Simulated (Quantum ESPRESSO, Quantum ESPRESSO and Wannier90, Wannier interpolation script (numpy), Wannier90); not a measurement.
**1T CrSe2 monolayer: anisotropy of the anomalous Hall effect**

Aim: see how the Hall vector of 1T CrSe2 monolayer follows the direction of the moments.

Main program and level: Quantum ESPRESSO and Wannier90; PBE, plane waves, spinors with spin–orbit coupling; Wannier interpolation.

## Step 1: The starting structure

The cell holds 3 atoms: 1 Cr and 2 Se. Cell: a = 3.553 Å, b = 3.553 Å, c = 15.990 Å, α = 90.0°, β = 90.0°, γ = 120.0°. own sheet built from covalent radii, 13 A of vacuum; start for a relaxation. Vacuum lies along c.

 

## Step 2: Coarse relaxation

The built sheet is only a guess, so atoms and in-plane cell are relaxed first, cheaply: no spin–orbit coupling and a coarse mesh. The height of the cell is held.

relax.in

```
&control
  calculation = 'vc-relax', prefix = 'w', outdir = './tmp', pseudo_dir = './pseudo', forc_conv_thr = 2e-03, etot_conv_thr = 1e-5, nstep = 45
/
&system
  ibrav = 0, nat = 3, ntyp = 2
  ecutwfc = 85
  occupations = 'smearing', smearing = 'fd', degauss = 0.003675
  nspin = 2
  starting_magnetization(1) = 0.321
/
&electrons
  conv_thr = 1e-09, mixing_beta = 0.4, electron_maxstep = 100
/
&ions
/
&cell
  cell_dofree = '2Dxy', press_conv_thr = 2.0
/
CELL_PARAMETERS angstrom
 3.5534800000 0.0000000000 0.0000000000
 -1.7767400000 3.0774040000 0.0000000000
 0.0000000000 0.0000000000 15.9900000000
ATOMIC_SPECIES
 Cr 1.0 Cr.upf
 Se 1.0 Se.upf
ATOMIC_POSITIONS crystal
 Cr 0.0000000000 0.0000000000 0.5000000000
 Se 0.3333333300 0.6666666700 0.5934616400
 Se 0.6666666700 0.3333333300 0.4065383600
K_POINTS automatic
 5 5 1 0 0 0
```

Started as:

```console
> OMP_NUM_THREADS=1 mpirun -n 4 pw.x -nk 4 -in relax.in > relax.out
```

Log:

```text
[excerpt: banner, timings and solver notes left out]
Program PWSCF v.7.5 starts
     bravais-lattice index     =            0
     lattice parameter (alat)  =       6.7151  a.u.
     unit-cell volume          =    1180.0039 (a.u.)^3
     number of atoms/cell      =            3
     number of atomic types    =            2
     number of electrons       =        46.00
     number of Kohn-Sham states=           28
[...]
Called by *egterg:
     Called by h_psi:
                                        0.00s GPU  (    1592 calls)
     General routines
     Parallel routines
=------------------------------------------------------------------------------=
   JOB DONE.
=------------------------------------------------------------------------------=
=------------------------------------------------------------------------------=
   JOB DONE.
=------------------------------------------------------------------------------=
[key lines of the parts left out:]
!    total energy              =    -663.05475441 Ry
total magnetization       =     2.17 Bohr mag/cell
the Fermi energy is     0.1408 ev
convergence has been achieved in  15 iterations
```

Wall time 5.5 min (4 MPI ranks of Arm Neoverse V1, shared host); 22 min of CPU time.

Over 11 geometries the lattice constant goes from 3.553 to 3.472 Å and the thickness between the outer atoms from 2.99 to 2.97 Å; the total force ends at 2.0e-4 eV/Å.

## Step 3: Relaxation

A finer mesh and a tighter force limit carry the relaxation on; a new start also renews the basis for the changed cell.

relax.in

```
&control
  calculation = 'vc-relax', prefix = 'w', outdir = './tmp', pseudo_dir = './pseudo', forc_conv_thr = 4e-04, etot_conv_thr = 1e-5, nstep = 45
/
&system
  ibrav = 0, nat = 3, ntyp = 2
  ecutwfc = 85
  occupations = 'smearing', smearing = 'fd', degauss = 0.003675
  nspin = 2
  starting_magnetization(1) = 0.321
/
&electrons
  conv_thr = 1e-09, mixing_beta = 0.4, electron_maxstep = 100
/
&ions
/
&cell
  cell_dofree = '2Dxy', press_conv_thr = 0.5
/
CELL_PARAMETERS angstrom
 3.4717566687 0.0000000000 0.0000000000
 -1.7358783344 3.0066294709 0.0000000000
 0.0000000000 0.0000000000 15.9900000000
ATOMIC_SPECIES
 Cr 1.0 Cr.upf
 Se 1.0 Se.upf
ATOMIC_POSITIONS crystal
 Cr 0.0000000000 0.0000000000 0.5000000000
 Se 0.3333333333 0.6666666667 0.5927196062
 Se 0.6666666667 0.3333333333 0.4072803938
K_POINTS automatic
 7 7 1 0 0 0
```

Log:

```text
[excerpt: banner, timings and solver notes left out]
[banner, memory and clock lines left out]
     bravais-lattice index     =            0
     lattice parameter (alat)  =       6.5607  a.u.
     unit-cell volume          =    1126.3523 (a.u.)^3
     number of atoms/cell      =            3
     number of atomic types    =            2
     number of electrons       =        46.00
[...]
-0.00000168  -0.00000000   0.00000000           -0.25       -0.00        0.00
  -0.00000000  -0.00000168   0.00000000           -0.00       -0.25        0.00
   0.00000000   0.00000000  -0.00000566            0.00        0.00       -0.83
     XML data file, charge density, pseudopotentials, collected wavefunctions
                                        0.00s GPU  (    1638 calls)
                                        0.00s GPU  (    1638 calls)
[key lines of the parts left out:]
!    total energy              =    -663.05531765 Ry
total magnetization       =     2.26 Bohr mag/cell
the Fermi energy is     0.3289 ev
convergence has been achieved in  16 iterations
```

It took 5.3 min on 4 MPI ranks; 21 min of CPU time.

Over 9 geometries the lattice constant goes from 3.472 to 3.455 Å and the thickness between the outer atoms from 2.97 to 3.00 Å; the total force ends at 0.011 eV/Å.

## Step 4: SCF on spinors, Quantum ESPRESSO

Anomalous and spin Hall currents need spin–orbit coupling here, so the states are spinors from the start. The run fixes the density and the energy scale for the windows of the Wannier step. With the coupling on, the direction of the moments lowers the symmetry and decides which components may be finite.

Starting order: parallel moments, majority spin along (0.00, 0.00, 1.00).

scf.in

```
&control
  calculation = 'scf', prefix = 'w', outdir = './tmp', pseudo_dir = './pseudo'
/
&system
  ibrav = 0, nat = 3, ntyp = 2
  ecutwfc = 80
  occupations = 'smearing', smearing = 'fd', degauss = 0.003675
  nbnd = 59
  noncolin = .true., lspinorb = .true.
  starting_magnetization(1) = 0.321, angle1(1) = 0.0000, angle2(1) = 0.0000
/
&electrons
  conv_thr = 1e-09, mixing_beta = 0.7, mixing_mode = 'local-TF', electron_maxstep = 100
/
CELL_PARAMETERS angstrom
 3.45522246 0.00000000 0.00000000
 -1.72761123 2.99231043 0.00000000
 0.00000000 0.00000000 15.99000000
ATOMIC_SPECIES
 Cr 1.0 Cr.upf
 Se 1.0 Se.upf
ATOMIC_POSITIONS crystal
 Cr 0.00000000 -0.00000000 0.50000000
 Se 0.33333333 0.66666667 0.59378858
 Se 0.66666667 0.33333333 0.40621142
K_POINTS automatic
 7 7 1 0 0 0
```

Started as:

```console
> OMP_NUM_THREADS=1 mpirun -n 4 pw.x -nk 4 -in scf.in > scf.out
```

Log:

```text
[excerpt: banner, timings and solver notes left out]
[banner, memory and clock lines left out]
     bravais-lattice index     =            0
     lattice parameter (alat)  =       6.5294  a.u.
     unit-cell volume          =    1115.6494 (a.u.)^3
     number of atoms/cell      =            3
     number of atomic types    =            2
     number of electrons       =        46.00
[...]
xc contribution           =    -123.24232895 Ry
     ewald contribution        =     547.30948917 Ry
     total magnetization       =     0.00    -0.00     2.28 Bohr mag/cell
     absolute magnetization    =     3.20 Bohr mag/cell
     convergence has been achieved in  46 iterations
     XML data file, charge density, pseudopotentials, collected wavefunctions
                                        0.00s GPU  (     493 calls)
                                        0.00s GPU  (     493 calls)
[key lines of the parts left out:]
!    total energy              =    -662.94640571 Ry
the Fermi energy is     0.3446 ev
```

It took 7 min on 4 MPI ranks.

This step gave:

```
Fermi energy           : 0.3446 eV
magnetization          : 0, 0, 2.28 μB
absolute magnetization : 3.2 μB
```

The run ends ferromagnetic, in the typed pattern.

## Step 5: States on the Wannier mesh

This interface needs every point of a uniform mesh, without symmetry, and many empty states for the outer window.

nscf.in

```
&control
  calculation = 'nscf', prefix = 'w', outdir = './tmp', pseudo_dir = './pseudo', verbosity = 'low'
/
&system
  ibrav = 0, nat = 3, ntyp = 2
  ecutwfc = 80
  occupations = 'smearing', smearing = 'fd', degauss = 0.003675
  nbnd = 122
  noncolin = .true., lspinorb = .true.
  starting_magnetization(1) = 0.321, angle1(1) = 0.0000, angle2(1) = 0.0000
  nosym = .true., noinv = .true.
/
&electrons
  conv_thr = 1e-09, mixing_beta = 0.7, mixing_mode = 'local-TF', electron_maxstep = 100, diago_full_acc = .true.
/
CELL_PARAMETERS angstrom
 3.45522246 0.00000000 0.00000000
 -1.72761123 2.99231043 0.00000000
 0.00000000 0.00000000 15.99000000
ATOMIC_SPECIES
 Cr 1.0 Cr.upf
 Se 1.0 Se.upf
ATOMIC_POSITIONS crystal
 Cr 0.00000000 -0.00000000 0.50000000
 Se 0.33333333 0.66666667 0.59378858
 Se 0.66666667 0.33333333 0.40621142
K_POINTS crystal
25
 0.0000000000 0.0000000000 0.0000000000 0.04000000
 0.0000000000 0.2000000000 0.0000000000 0.04000000
 0.0000000000 0.4000000000 0.0000000000 0.04000000
 ... (the rest of the uniform mesh)
```

Started as:

```console
> OMP_NUM_THREADS=1 mpirun -n 4 pw.x -nk 4 -in nscf.in > nscf.out
```

Log:

```text
[excerpt: banner, timings and solver notes left out]
[banner, memory and clock lines left out]
     bravais-lattice index     =            0
     lattice parameter (alat)  =       6.5294  a.u.
     unit-cell volume          =    1115.6494 (a.u.)^3
     number of atoms/cell      =            3
     number of atomic types    =            2
     number of electrons       =        46.00
     number of Kohn-Sham states=          122
     kinetic-energy cutoff     =      80.0000  Ry
     charge density cutoff     =     320.0000  Ry
[...]
15.2711  15.2889  15.6535  15.7190  16.1884  16.2778  16.5955  16.6146
    17.2241  17.2314  17.8710  17.9076  17.9791  18.0420  18.3056  18.4015
    19.0186  19.0911  19.4331  19.4456  19.5343  19.5857  19.9778  20.2140
    20.8129  20.8706  21.0156  21.0853  22.0423  22.0659  22.3330  22.6007
    23.0140  23.0825
     the Fermi energy is     0.2543 ev
     (compare with:     0.3446 eV, computed in scf)
     XML data file, pseudopotentials, collected wavefunctions
                                        0.00s GPU  (     487 calls)
                                        0.00s GPU  (     487 calls)
```

Wall time 12 min (4 MPI ranks); 47 min of CPU time.

## Step 6: Overlaps, projections and spin matrices

Overlaps between neighbouring points give spreads and the position operator; the spin matrices serve the spin current.

pw2wan.in

```
&inputpp
  outdir = './tmp', prefix = 'w', seedname = 'w'
  write_mmn = .true., write_amn = .true., write_spn = .true., spn_formatted = .true.
/
```

Started as:

```console
> OMP_NUM_THREADS=1 mpirun -n 4 pw2wannier90.x -in pw2wan.in > pw2wannier90.out
```

Log:

```text
[excerpt: banner, timings and solver notes left out]
[banner, memory and clock lines left out]
     Reading nscf_save data
     ./tmp/w.save/
     IMPORTANT: XC functional enforced from input :
     Exchange-correlation= PBE
                           (   1   4   3   4   0   0   0)
     Any further DFT definition will be discarded
     Please, verify this is what you really want
     Reading collected, re-writing distributed wavefunctions
      Spin CASE ( non-collinear )
  Wannier mode is: standalone
  -----------------
  *** Reading nnkp
  -----------------
[...]
0.000000    0.000000    2.313889  2  1  1    1.000000
[... cut ...]
  *** Compute  A projections
  Number of local k points =       25
  AMN calculated
  ---------------
  *** Compute  M
  ---------------
  Number of local k points =       25
  MMN calculated
  ------------------
  *** Compute  Spin
  ------------------
  Number of local k points =       25
  SPIN calculated
  *** Orbital terms are not computed
  *** SHC terms are not computed
  ----------------
  *** Write bands
  ----------------
  *** Plot info is not printed
  *** Parity info is not printed
  ------------
  *** Stop pp
  ------------
     Internal routines:
     Internal routines:
```

Elapsed: 60 s, on 4 MPI ranks.

## Step 7: Subspace and localisation

Wannier90 first disentangles the subspace, then fixes the gauge.

w.win

```
num_wann = 28
num_bands = 94
exclude_bands = 1-28
dis_win_max = 21.46
dis_froz_max = 3.34
dis_num_iter = 200
dis_conv_tol = 1e-7
dis_mix_ratio = 0.8
num_iter = 200
conv_tol = 1e-6
conv_window = 4
num_print_cycles = 50
guiding_centres = true
spinors = true
spn_formatted = true
write_u_matrices = true
begin projections
f=0.000000,-0.000000,0.500000:s;d
f=0.333333,0.666667,0.593789:s;p
f=0.666667,0.333333,0.406211:s;p
end projections
begin unit_cell_cart
ang
 3.45522246 0.00000000 0.00000000
 -1.72761123 2.99231043 0.00000000
 0.00000000 0.00000000 15.99000000
end unit_cell_cart
begin atoms_frac
Cr 0.00000000 -0.00000000 0.50000000
Se 0.33333333 0.66666667 0.59378858
Se 0.66666667 0.33333333 0.40621142
end atoms_frac
mp_grid = 5 5 1
begin kpoints
 0.0000000000 0.0000000000 0.0000000000
 0.0000000000 0.2000000000 0.0000000000
 0.0000000000 0.4000000000 0.0000000000
 ... (the rest of the uniform mesh)
end kpoints
```

Started as:

```console
> OMP_NUM_THREADS=1 mpirun -n 4 wannier90.x w > wannier90.out
```

Log:

```text
[excerpt: banners, tables of k-points and intermediate centres left out]
                                    SYSTEM
                                    ------
                              Lattice Vectors (Ang)
                    a_1     3.455222   0.000000   0.000000
                    a_2    -1.727611   2.992310   0.000000
                    a_3     0.000000   0.000000  15.990000
                   Unit Cell Volume:     165.32218  (Ang^3)
                        Reciprocal-Space Vectors (Ang^-1)
                    b_1     1.818460   1.049889  -0.000000
[...]
 All done: wannier90 exiting
```

Read from the output:

```
gauge-invariant spread : 30.01 Å²
diagonal spread        : 0.03226 Å²
off-diagonal spread    : 5.347 Å²
total spread           : 35.39 Å²
```

Interpolated by postw90 (geninterp) along a path through the zone, the model misses the run's bands near the Fermi energy by 8.2 meV r.m.s. (52 meV at most).

[end of part 1 of 2]

[Logs and program files are shortened in this print: banners, set-up blocks, solver, clock and traceback lines can be left out without a mark of their own.]

[Logs are printed without paths, hosts, clocks, repeated set-up lines and the standing remarks that a program may print on its own settings, such as how far it seeks lower states.]

[Hosts, paths, dates, database ids (printed as entryN), source tags and the programs' standing remarks are cut or masked in the printed files.]

[Where a cell is said to come from a database of computed structures, the database is the Materials Project.]

[Lattice constants of own cells that a recipe calls measured were typed without a cited source.]
